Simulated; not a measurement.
# SnS2/MgBr2: band offsets and transmission through a thin layer, part 3 of 5

Aim: the band alignment of SnS2/MgBr2 and what a thin layer of the second crystal passes. The lead is SnS2 1T layers and the layer set into it MgBr2 1T layers, on a common net of side 3.83 Å (+4.1 % and +0.0 % against typed lattice constants near PBE's). Layer spacings come from each crystal relaxed along the normal on that net, and the joins take the mean spacing. The first steps treat the bulk crystals alone.

PBE+D3(BJ) DFT, plane waves, PAW files (the session's first sound run).

So far. Step 3 (Band edges, strain 0, crystal MgBr2 1T layers): The searched edges give 4.33 eV, as on the mesh. Step 5 (The bulk crystal and its band edges, strain 0.0408 …): The searched edges give 0.572 eV, as on the mesh.

The structure was built from a prototype and need not be the compound's stable phase.

**6. Transmission through the layer, stack SnS2 12 / MgBr2 3, barrier thickness 5.99 Å**

This step: PBE DFT, plane waves, PAW files; ballistic transmission by layer matching, the first crystal as both leads.

System of this step: SnS2 (12) / MgBr2 (3). The cell holds 15 atoms: 8 S, 4 Sn, 2 Br and 1 Mg. Its edges and angles: a = 3.830 Å, b = 3.830 Å, c = 28.401 Å, α = 90.0°, β = 90.0°, γ = 120.0°. Regions: 0: SnS2, 12 atoms (8 S and 4 Sn); 1: MgBr2, 3 atoms (2 Br and 1 Mg). The structure's axis is c.

The layer is set into the first crystal, whose middle serves as both leads. T(E) is solved over a window about the lead's gap, at the wavevectors (0, 0).

File input.yaml:

```yaml
crystal:
  lattice:
    - [3.83, 0.0, 0.0]
    - [-1.915, 3.3168772965, 0.0]
    - [0.0, 0.0, 28.4006150303]
  atoms:
    - { symbol: S, position: [0.3333333333, 0.6666666667, 0.0] }
    - { symbol: Sn, position: [0.0, 0.0, 0.0500288262] }
    - { symbol: S, position: [0.6666666667, 0.3333333333, 0.1000576524] }
    - { symbol: S, position: [0.3333333333, 0.6666666667, 0.1948629158] }
    - { symbol: Sn, position: [0.0, 0.0, 0.244891742] }
    - { symbol: S, position: [0.6666666667, 0.3333333333, 0.2949205682] }
    - { symbol: S, position: [0.3333333333, 0.6666666667, 0.3897258316] }
    - { symbol: Sn, position: [0.0, 0.0, 0.4397546578] }
    - { symbol: S, position: [0.6666666667, 0.3333333333, 0.489783484] }
    - { symbol: S, position: [0.3333333333, 0.6666666667, 0.5845887474] }
    - { symbol: Sn, position: [0.0, 0.0, 0.6346175736] }
    - { symbol: S, position: [0.6666666667, 0.3333333333, 0.6846463998] }
    - { symbol: Br, position: [0.3333333333, 0.6666666667, 0.7892478432] }
    - { symbol: Mg, position: [0.0, 0.0, 0.8423231999] }
    - { symbol: Br, position: [0.6666666667, 0.3333333333, 0.8953985566] }
kpoints:
  mp_grid: { grid: [8, 8, 1] }
scf:
  occupations: { method: fermi_dirac, width: 0.02585 }
  max_iter: 120
hamiltonian:
  xc: pbe
output:
  eigenvalues: true
  transmission:
    leads: [[4, 7]]
    kpoints: [[0.0, 0.0]]
    e_range: [-1.79, 2.31]
    de: 0.05
  write_potential: true
  write_density: true
  volumetric_format: npy
```

Run with:

```bash
dft run input.yaml --threads 4 --pin off --max-ram 10240MiB --backend cpu --events-out ev --progress --plain --runs-dir out
```

Numbers of over 12 decimals in the logs are rounded to 6 here.

The log of the run:

```text
[...]
Crystal: 15 atoms, lattice volume = 360.791 Å³
Basis set: ecut = 420 eV, 7055 PW (Γ)
Bands: 79, of which v1, the nominal top of the filled ones, is band 64 counted from 1 (63 counted from 0)
Symmetry: 12 space group operations
[...]
k-points: 10 of 64
[...]
SCF iter   1: F=—  HF=-38812.020835 eV  |F-HF|=—  |Δ(HF+E_count)|=         —  Δρ=1.26e-3  dr2=2.47e-2  ethr=1.77e-3  ⟨swp⟩=7.6  Hψ=3360  notcnv=0  defer=9
[...]
SCF iter   9: F=-38812.013335 eV  HF=-38812.013335 eV  |F-HF|=1.88e-8  |Δ(HF+E_count)|=   1.50e-7  Δρ=1.46e-6  dr2=8.36e-9  ethr=7.81e-11  ⟨swp⟩=9.6  Hψ=2833  notcnv=0
SCF 1 converged in 9 iterations: F = -38812.013335 eV  dr2 = 8.36e-9
[...]
transmission: 7 of 40 steps passed
transmission: 15 of 40 steps passed
[...]
transmission: 40 of 40 steps passed
SCF converged after 9 iterations
Free energy (F): -38812.013335 eV
[...]
Internal energy: -38812.013335 eV  (E = F + TS)
E sigma→0 (E₀):  -38812.013335 eV
Fermi energy:    6.352791 eV
[...]
--- Band table (eV; the first three rows and the last of 10) ---
  k-point 0: bands = [... 60 lower, 5.0442, 5.0442, 5.2196, 5.8911, 6.7833, 7.2578, 7.5740, 7.8687, ... 11 higher]
  k-point 1: bands = [... 60 lower, 5.2045, 5.2199, 5.4881, 5.8694, 7.5486, 7.6313, 7.7409, 7.8318, ... 11 higher]
  k-point 2: bands = [... 60 lower, 5.1946, 5.2882, 5.4444, 5.6454, 7.2544, 7.4562, 7.7024, 7.8771, ... 11 higher]
  k-point 9: bands = [... 60 lower, 5.0948, 5.2069, 5.4169, 5.4931, 7.4543, 7.7063, 7.9791, 8.2111, ... 11 higher]
--- Transmission ---
  basis      : 109 plane waves across, 40 finite elements along
  points     : 1, as listed
  energies   : 83 from -1.790000 to 2.310000 eV about the Fermi level, 0.050000 eV apart; the leads are filled to 0.000000 eV, and channels, transmission and decay are at 0.010000 eV
  crystal 0  : S2Sn1, at the sites [4, 7], period 5.5342 Å, over 22.14 Å; its Hamiltonian steps by up to 54.1 meV: too much for a lead, lay more layers or, if its atoms are ordered, name the step of that order
    offset         : up to 0.0000 Å between an atom of the period and one for which it stands
    channels       : 0.000000e0 a spin
    conductance    : none, the energies end too early or step too widely for 300 K: set another output.transmission.e_range or a lower de, or, where they end at an eighth of basis.ecutwfc, a higher one
    slowest decay  : 0.0598 /Å at (0.0000, 0.0000)
  junction   : crystal 0 to crystal 0, 9.72 to 32.59 Å
    transmission   : 0.000000e0 a spin
[...]
```

Wall time 2.9 s (4 threads of AMD EPYC 9R45, shared host); peak memory 1.1 GiB; 11 s of CPU time.

Numbers from this step:

```
free energy                                     : -38812.0133 eV
Fermi energy                                    : 6.353 eV
potential step in the lower lead                : 54.1 meV
slowest decay in the lead, at its filling level : 0.0598 Å⁻¹
```

One spin. Transmission, mean over the listed wavevectors against energy, zero at the Fermi level:

```
energy (eV)  transmission, mean over the listed wavevectors
     -1.740                                            1.90
     -1.590                                           0.388
     -1.390                                           0.377
     -1.190                                           0.330
     -0.990                                           0.295
     -0.790                                           0.255
     -0.590                                           0.203
     -0.390                                           0.109
     -0.190                                               0
      0.010                                               0
      0.210                                               0
      0.410                                          0.0925
      0.610                                           0.105
      0.810                                          0.0913
      1.010                                          0.0718
      1.210                                          0.0500
      1.410                                          0.0262
      1.610                                               0
      1.810                                               0
      2.010                                               0
      2.210                                               0
```

Lower lead, k parallel (0, 0); values up to 1.5 1/Å, a degenerate pair printed once or twice; energies at which all values exceed this have no row. Im kz of the slowest decaying states against energy, zero at the Fermi level:

```
energy (eV)  decay 1 (Å⁻¹)  decay 2 (Å⁻¹)  decay 3 (Å⁻¹)  decay 4 (Å⁻¹)
     -1.590          0.110           1.00           1.06           1.46
     -1.390           1.02           1.04           1.44              -
     -1.190          0.260           1.02           1.03           1.41
     -0.990          0.406          0.992           1.03           1.38
     -0.790          0.484          0.967           1.03           1.35
     -0.590          0.534          0.942           1.03           1.32
     -0.390          0.569          0.917           1.03           1.29
     -0.190         0.0451          0.593          0.890           1.03
      0.010         0.0597          0.610          0.863           1.02
      0.210         0.0401          0.621          0.835           1.02
      0.410          0.628          0.805           1.01           1.18
      0.610          0.630          0.774           1.00           1.15
      0.810          0.630          0.741          0.993           1.12
      1.010          0.626          0.706          0.984           1.09
      1.210          0.620          0.667          0.974           1.06
      1.410          0.611          0.624          0.963           1.03
      1.610         0.0243          0.575          0.599          0.952
      1.810          0.174          0.515          0.585          0.941
      2.010          0.233          0.434          0.568          0.928
      2.210          0.262          0.288          0.548          0.916
```

Lower lead, k parallel (0, 0). The Re kz of states that move upwards by energy, zero at the Fermi level:

```
energy (eV)  channel 1 (Å⁻¹)  channel 2 = channel 3 (Å⁻¹)
      -1.79           -0.347                       -0.303
      -1.64           -0.315                            -
      -1.49           -0.284                        0.123
      -1.39           -0.264                        0.287
      -1.24           -0.234                            -
      -1.09           -0.205                            -
      -0.94           -0.175                            -
      -0.79           -0.144                            -
      -0.64           -0.113                            -
      -0.54          -0.0902                            -
      -0.39          -0.0516                            -
      -0.24                -                            -
      -0.09                -                            -
       0.01                -                            -
       0.06                -                            -
       0.21                -                            -
       0.31           0.0287                            -
       0.46           0.0809                            -
       0.61            0.123                            -
       0.76            0.164                            -
       0.91            0.207                            -
       1.06            0.253                            -
       1.16            0.286                            -
       1.31            0.342                            -
       1.46            0.412                            -
       1.61                -                            -
       1.76                -                            -
       1.91                -                            -
       2.01                -                            -
       2.16                -                            -
       2.31           0.0377                            -
```

At the listed wavevectors the lead's channels close after -0.34 eV and open again at +0.31 eV (grid energies). At +0.51 eV, 0.2 eV over the upper of these grid energies, the mean transmission is 0.11, and at -0.54 eV it is 0.19. In the worse lead the potential repeats within 54 meV, which the program flags as too much for a lead, so the lead is short or a field runs through it.

**7. Transmission through the layer, stack SnS2 12 / MgBr2 6, barrier thickness 12.25 Å**

System of this step: SnS2 (12) / MgBr2 (6). The cell holds 18 atoms: 8 S, 4 Sn, 4 Br and 2 Mg. Its edges and angles: a = 3.830 Å, b = 3.830 Å, c = 34.664 Å, α = 90.0°, β = 90.0°, γ = 120.0°. Regions: 0: SnS2, 12 atoms (8 S and 4 Sn); 1: MgBr2, 6 atoms (4 Br and 2 Mg). The structure's axis is c.

A thicker layer on the same net, with the same lead.

File input.yaml:

```yaml
crystal:
  lattice:
    - [3.83, 0.0, 0.0]
    - [-1.915, 3.3168772965, 0.0]
    - [0.0, 0.0, 34.6643234398]
  atoms:
    - { symbol: S, position: [0.3333333333, 0.6666666667, 0.0] }
    - { symbol: Sn, position: [0.0, 0.0, 0.0409888119] }
    - { symbol: S, position: [0.6666666667, 0.3333333333, 0.0819776238] }
    - { symbol: S, position: [0.3333333333, 0.6666666667, 0.1596519449] }
    - { symbol: Sn, position: [0.0, 0.0, 0.2006407568] }
    - { symbol: S, position: [0.6666666667, 0.3333333333, 0.2416295687] }
    - { symbol: S, position: [0.3333333333, 0.6666666667, 0.3193038898] }
    - { symbol: Sn, position: [0.0, 0.0, 0.3602927017] }
    - { symbol: S, position: [0.6666666667, 0.3333333333, 0.4012815136] }
    - { symbol: S, position: [0.3333333333, 0.6666666667, 0.4789558346] }
    - { symbol: Sn, position: [0.0, 0.0, 0.5199446466] }
    - { symbol: S, position: [0.6666666667, 0.3333333333, 0.5609334585] }
    - { symbol: Br, position: [0.3333333333, 0.6666666667, 0.6466338279] }
    - { symbol: Mg, position: [0.0, 0.0, 0.6901186741] }
    - { symbol: Br, position: [0.6666666667, 0.3333333333, 0.7336035203] }
    - { symbol: Br, position: [0.3333333333, 0.6666666667, 0.8273299382] }
    - { symbol: Mg, position: [0.0, 0.0, 0.8708147843] }
    - { symbol: Br, position: [0.6666666667, 0.3333333333, 0.9142996305] }
kpoints:
  mp_grid: { grid: [8, 8, 1] }
scf:
  occupations: { method: fermi_dirac, width: 0.02585 }
  max_iter: 120
hamiltonian:
  xc: pbe
output:
  eigenvalues: true
  dos: { projected: true, e_range: [-5, 7], de: 0.05 }
  transmission:
    leads: [[4, 7]]
    kpoints: [[0.0, 0.0]]
    e_range: [-1.79, 2.31]
    de: 0.05
  write_potential: true
  write_density: true
  volumetric_format: npy
  elf: true
checkpoint:
  write: b6.run
  compress: false
  write_wavefunctions: false
```

The log of the run:

```text
[...]
Crystal: 18 atoms, lattice volume = 440.363 Å³
Basis set: ecut = 420 eV, 8575 PW (Γ)
Bands: 94, of which v1, the nominal top of the filled ones, is band 76 counted from 1 (75 counted from 0)
Symmetry: 12 space group operations
[...]
k-points: 10 of 64
[...]
SCF iter   1: F=—  HF=-46306.676701 eV  |F-HF|=—  |Δ(HF+E_count)|=         —  Δρ=1.16e-3  dr2=7.62e-2  ethr=1.77e-3  ⟨swp⟩=8.5  Hψ=4328  notcnv=0  defer=19
[...]
SCF iter   9: F=-46306.659287 eV  HF=-46306.659287 eV  |F-HF|=1.01e-8  |Δ(HF+E_count)|=   3.08e-7  Δρ=1.74e-6  dr2=2.45e-8  ethr=6.58e-11  ⟨swp⟩=10.6  Hψ=3999  notcnv=0
SCF 1 converged in 9 iterations: F = -46306.659287 eV  dr2 = 2.45e-8
[...]
transmission: 7 of 50 steps passed
transmission: 15 of 50 steps passed
[...]
transmission: 50 of 50 steps passed
SCF converged after 9 iterations
Free energy (F): -46306.659287 eV
[...]
Internal energy: -46306.659287 eV  (E = F + TS)
E sigma→0 (E₀):  -46306.659287 eV
Fermi energy:    5.974409 eV
[...]
--- Band table (eV; the first three rows and the last of 10) ---
  k-point 0: bands = [... 72 lower, 4.6623, 4.6623, 4.9273, 5.4668, 6.4309, 6.8418, 7.2091, 7.4807, ... 14 higher]
  k-point 1: bands = [... 72 lower, 4.7850, 4.8385, 5.1384, 5.4757, 7.1689, 7.2509, 7.3544, 7.4521, ... 14 higher]
  k-point 2: bands = [... 72 lower, 4.8123, 4.9070, 5.0548, 5.2671, 6.8708, 7.0795, 7.3167, 7.4969, ... 14 higher]
  k-point 9: bands = [... 72 lower, 4.7163, 4.8332, 5.0310, 5.1108, 7.0751, 7.3187, 7.6036, 7.8273, ... 14 higher]
--- Transmission ---
  basis      : 109 plane waves across, 50 finite elements along
  points     : 1, as listed
[...]
channels       : 0.000000e0 a spin
[...]
slowest decay  : 0.0597 /Å at (0.0000, 0.0000)
  junction   : crystal 0 to crystal 0, 9.72 to 38.85 Å
    transmission   : 0.000000e0 a spin
[...]
```

It took 4.1 s on 4 threads; peak memory 1.4 GiB.

This step gave:

- free energy: -46306.6593 eV
- Fermi energy: 5.974 eV

One spin. Transmission, mean over the listed wavevectors against energy, zero at the Fermi level:

```
energy (eV)  transmission, mean over the listed wavevectors
      -1.79                                           0.458
      -1.74                                            1.08
      -1.64                                           0.231
      -1.49                                           0.135
      -1.39                                          0.0974
      -1.24                                          0.0626
      -1.09                                          0.0419
      -0.94                                          0.0289
      -0.79                                          0.0201
      -0.64                                          0.0138
      -0.54                                          0.0102
      -0.39                                         0.00470
      -0.24                                               0
      -0.09                                               0
       0.01                                               0
       0.06                                               0
       0.21                                               0
       0.31                                         0.00120
       0.46                                         0.00303
       0.61                                         0.00308
       0.76                                         0.00277
       0.91                                         0.00237
       1.06                                         0.00195
       1.16                                         0.00165
       1.31                                         0.00118
       1.46                                          6.4e-4
       1.61                                               0
       1.76                                               0
       1.91                                               0
       2.01                                               0
       2.16                                               0
       2.31                                          4.2e-4
```

Projected DOS an atom over height of the atomic layer and energy from the Fermi level. Layers: Sn S S Sn S S Sn S S Sn S Br Mg Br Br Mg Br S; projections on atoms miss part of the total, and the computed bands can run out at the top of the range; a column is the mean of 2 neighbouring layers, the last of those left over.

Ten even steps from '0' (0.00 states/eV) to '9' (1.85 states/eV), each cell a mean:
```
331331441
341431111
210120000
000000000
000000000
000000000
000000000
443442002
222221001
000000000
000000000
000000000
236322002
637366006
348436226
224229999
324238558
335337447
334335225
233324224
223225445
323234444
```
Columns: height of the atomic layer (Å) from 2.13 to 33.2 (not evenly spaced); rows upwards: energy from the Fermi level (eV) from -4.97 to 4.62.

Valence density in the ca plane at fractional y = 0.000, with atoms of Sn and Mg within 0.2 Å of it. It is the smooth field of the valence electrons, not physical close to the nuclei.

Ten steps, logarithmic in the rise over the least value, from '0' (0 e/Å³) to '9' (21 e/Å³), each cell a mean:
```
52100000000005885000000000000048851000000000
31100000000001331000000000000013310000000000
11110000001110000111000000011100001110000000
11111000011111001111100000111110011111000001
11111000112211001122100000122110011221100011
11111000012211001122100000122110011221000011
11110000011110000111100000111110001111000001
21100000000000110010000000000001100000000000
42100000000003663000000000000026630000000000
62100000000016996100000000000159961000000000
```
Columns run along c (16.0 Å, from fractional 0.54 to 1.00 of the cell), rows up along a (3.8 Å). Atoms in or near the plane, at fractional coordinates: Mg at (0.69, 0.00), Mg at (0.87, 0.00).

Electrostatic potential energy in the ca plane at fractional y = 0.000, with atoms of Sn and Mg within 0.2 Å of it. With pseudopotentials it is smooth inside the atoms' cores, unlike the true potential.

Ten even steps from '0' (-12 eV) to '9' (25 eV), each cell a mean:
```
41289403556666542079702456666553059811456666
43001014556666553001004556666554101003556666
54321245556666554321234556666555421234555666
55544455555665555544455555665555544455555666
44555554455665544555554455665544555554445665
45555554455665544555554455665544555555455666
54433445556665555443445555666555443344555666
54100034556666554200024556666554300014556666
42056103556666553036303556666553026402456666
40399603556666541199802456666553079931455666
```
Columns run along c (16.0 Å, from fractional 0.00 to 0.46 of the cell; values clipped at the 3rd and 97th percentile), rows up along a (3.8 Å). Atoms in or near the plane, at fractional coordinates: Sn at (0.04, 0.00), Sn at (0.20, 0.00), Sn at (0.36, 0.00).

ELF in the ca plane at fractional y = 0.000, with atoms of Sn and Mg within 0.2 Å of it. It is the smooth field of the valence electrons, not physical close to the nuclei.

Values, 6 rows by 16 columns, each cell a mean:
```
0.20 0.13 0.01 0.10 0.22 0.11 0.22 0.05 0.02 0.10 0.18 0.26 0.11 0.04 0.01 0.09
0.33 0.40 0.08 0.35 0.37 0.25 0.43 0.24 0.12 0.53 0.32 0.16 0.56 0.30 0.07 0.49
0.42 0.66 0.16 0.61 0.50 0.21 0.63 0.47 0.24 0.76 0.52 0.30 0.77 0.53 0.15 0.74
0.41 0.62 0.14 0.56 0.49 0.23 0.61 0.43 0.21 0.73 0.50 0.29 0.74 0.49 0.14 0.71
0.29 0.29 0.05 0.24 0.31 0.24 0.34 0.16 0.07 0.38 0.22 0.14 0.41 0.19 0.04 0.34
0.17 0.11 0.01 0.08 0.20 0.06 0.21 0.03 0.01 0.06 0.20 0.29 0.06 0.02 0.01 0.05
```
Columns run along c (16.0 Å, from fractional 0.37 to 0.83 of the cell), rows up along a (3.8 Å). Atoms in or near the plane, at fractional coordinates: Sn at (0.52, 0.00), Mg at (0.69, 0.00).

At the listed wavevectors the lead's channels close after -0.34 eV and open again at +0.31 eV (grid energies). At +0.51 eV, 0.2 eV over the upper of these grid energies, the mean transmission is 0.0031, and at -0.54 eV it is 0.010. In the worse lead the potential repeats within 54 meV, which the program flags as too much for a lead, so the lead is short or a field runs through it.

(Continued in part 4 of 5.)

[Logs are printed without paths, hosts, clocks, repeated set-up lines and the standing remarks that a program may print on its own settings, such as how far it seeks lower states.]

[Hosts, paths, dates, database ids (printed as entryN), source tags and the programs' standing remarks are cut or masked in the printed files.]
